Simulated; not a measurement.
Entries from a set of simulations; values are calculated unless marked as measured.

```json
{"subject": "Lattice dynamics of BaZnCdP2 (built on the sites of a database entry of BaCd2P2)", "lattice_ang": [[4.2502, 0.0, -0.0], [-2.1251, 3.6808, 0.0], [-0.0, -0.0, 7.4013]], "atoms": [["Ba", 1.0, 0.0, 0.0018], ["Zn", 0.6667, 0.3333, 0.3714], ["Cd", 0.3333, 0.6667, 0.6279], ["P", 0.6667, 0.3333, 0.725], ["P", 0.3333, 0.6667, 0.2739]], "method": "DFT PBEsol, scalar-relativistic, plane waves, PAW", "program": "unnamed code", "settings_of_one_run": "cutoff 420 eV, 10×10×4 k-mesh, 2×2×2 q-mesh, fixed occupations", "cost": "4 runs, 7.5 min in all on 8 threads of Intel Xeon Platinum 8259CL at 2.50GHz (Skylake/Cascade Lake), shared host (the runs of this entry)", "notes": "The structure was built from a prototype and need not be the compound’s stable phase. The program’s warnings: phonon interpolation lacks quadrupole term. The program warns that the interpolation holds no quadrupole term, so branches close to Γ can be off in this crystal. Spin-orbit coupling is left out, which can matter for the heavy elements here. The starting cell was built on a prototype and not taken from a measurement, so the phase need not exist. With the macroscopic field of the longitudinal modes the top of the zone-centre spectrum lies at 296 cm⁻¹, against 283 cm⁻¹ without it. With the field response the log warns that the k mesh is coarse for the force constants too, so the frequencies may not be converged. The q mesh stands for a supercell only 8.5 Å across, so branches between the solved wavevectors are rough. In at least one run the field response is not settled by the k meshes in reach, so its dielectric tensor, Born charges and longitudinal modes are rough. These are harmonic frequencies at zero temperature: anharmonic shifts, linewidths and thermal expansion are left out.", "results": {"space_group_after_relaxation_within_0p01_a": "P3m1", "volume_per_atom": "23.2 Å³", "gap_on_the_k_mesh": "0.598 eV", "highest_optical_mode_at_the_zone_centre_no_lo_to_term": "283 cm⁻¹", "top_of_the_zone_centre_spectrum_with_the_field": "296 cm⁻¹", "lowest_optical_zone_centre_mode": "69.4 cm⁻¹", "mean_high_frequency_dielectric_constant": "12.6", "mean_static_dielectric_constant": "23.0", "largest_born_charge_third_of_the_trace": "-3.38 e", "lowest_mode_on_the_q_mesh_acoustic_modes_at_gamma_apart": "35.5 cm⁻¹", "highest_frequency_on_the_path_or_at_a_solved_wavevector": "311 cm⁻¹", "zero_point_energy_per_atom": "29.1 meV", "heat_capacity_at_300_k": "23.5 J/(mol atoms K)", "vibrational_entropy_at_300_k": "36.7 J/(mol atoms K)", "debye_temperature_second_moment": "330 K", "imaginary_modes_on_the_2x2x2_q_mesh": "none"}}
```

[Logs are printed without paths, hosts, clocks, repeated set-up lines and the standing remarks that a program may print on its own settings, such as how far it seeks lower states.]

[Hosts, paths, dates, database ids (printed as entryN), source tags and the programs' standing remarks are cut or masked in the printed files.]
